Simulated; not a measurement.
System: Al(100).

The structure is that after relaxation.

The cell holds 4 atoms: 4 Al. Cell: a = 2.864 Å, b = 2.864 Å, c = 24.075 Å, α = 90.0°, β = 90.0°, γ = 90.0°. Vacuum lies along c.

```
Al
1.0
     2.86378    0.00000    0.00000
     0.00000    2.86378    0.00000
     0.00000    0.00000   24.07500
Al
4
Direct
  0.50000 0.50000 0.37383
  0.00000 0.00000 0.45794
  0.50000 0.50000 0.54141
  0.00000 0.00000 0.62662
```

Computed with an electronic-structure code: plane-wave DFT, PBE, built-in PAW. Run with cutoff 420 eV, 12×12×1 k-mesh, smearing width 0.1 eV, metal Al, face 100, adsorbate Y, site hollow, 4 layers, coverage 0, PAW set soft 2. Values taken over the cell's volume include its vacuum. The main runs have no spin polarisation; a magnetic state could lie lower and would change these results.

Running mean over 2.025 Å of the planar mean; the ramp of the sawtooth is left out.

**Question.** Give the electron's electrostatic potential energy less the Fermi level against z at this level of theory.

In the vacuum the potential turns flat, and its height over the Fermi level, 4.30 eV, is the work function of the face beside that plateau.

Electron's electrostatic potential energy less the Fermi level against z:

```
z (Å)  electron's electrostatic potential energy less the Fermi level (eV)
  3.0                                                                 4.30
  3.5                                                                 4.30
  4.0                                                                 4.30
  4.5                                                                 4.30
  5.0                                                                 4.30
  5.5                                                                 4.28
  6.0                                                                 4.23
  6.5                                                                 4.06
  7.0                                                                 3.50
  7.5                                                                 1.87
  8.0                                                               -0.524
  8.5                                                                -2.83
  9.0                                                                -4.18
  9.5                                                                -4.50
 10.0                                                                -4.56
 10.5                                                                -4.57
 11.0                                                                -4.58
 11.5                                                                -4.61
 12.0                                                                -4.62
 12.5                                                                -4.61
 13.0                                                                -4.56
 13.5                                                                -4.49
 14.0                                                                -4.45
 14.5                                                                -4.42
 15.0                                                                -4.25
 15.5                                                                -3.15
 16.0                                                               -0.942
 16.5                                                                 1.48
 17.0                                                                 3.30
 17.5                                                                 4.00
 18.0                                                                 4.21
 18.5                                                                 4.27
 19.0                                                                 4.29
 19.5                                                                 4.29
 20.0                                                                 4.29
 20.5                                                                 4.29
 21.0                                                                 4.29
```

Measured cost of this study's runs, whether or not they are used above (PBE, cutoff 420 eV), all on 2 threads of Intel Xeon Platinum 8259CL at 2.50GHz (Skylake/Cascade Lake), shared host:

| run | formula | atoms | k-mesh | wall time |
| --- | --- | --- | --- | --- |
| relaxation of atoms | Al | 4 | 12×12×1 | 8.8 s |
| relaxation of atoms | YAl36 | 37 | 4×4×1 | 6.5 min |
| relaxation of atoms and DOS | YAl16 | 17 | 6×6×1 | 2.1 min |
| relaxation of atoms and DOS | YAl8 | 18 | 6×6×1 | 88 s |

[Logs are printed without paths, hosts, clocks, repeated set-up lines and the standing remarks that a program may print on its own settings, such as how far it seeks lower states.]

[Hosts, paths, dates, database ids (printed as entryN), source tags and the programs' standing remarks are cut or masked in the printed files.]

[Maps of the electrostatic potential energy from the program leave out the sawtooth potential of an applied field or a dipole correction, so their vacuum need not be flat; planar profiles and work functions include it.]
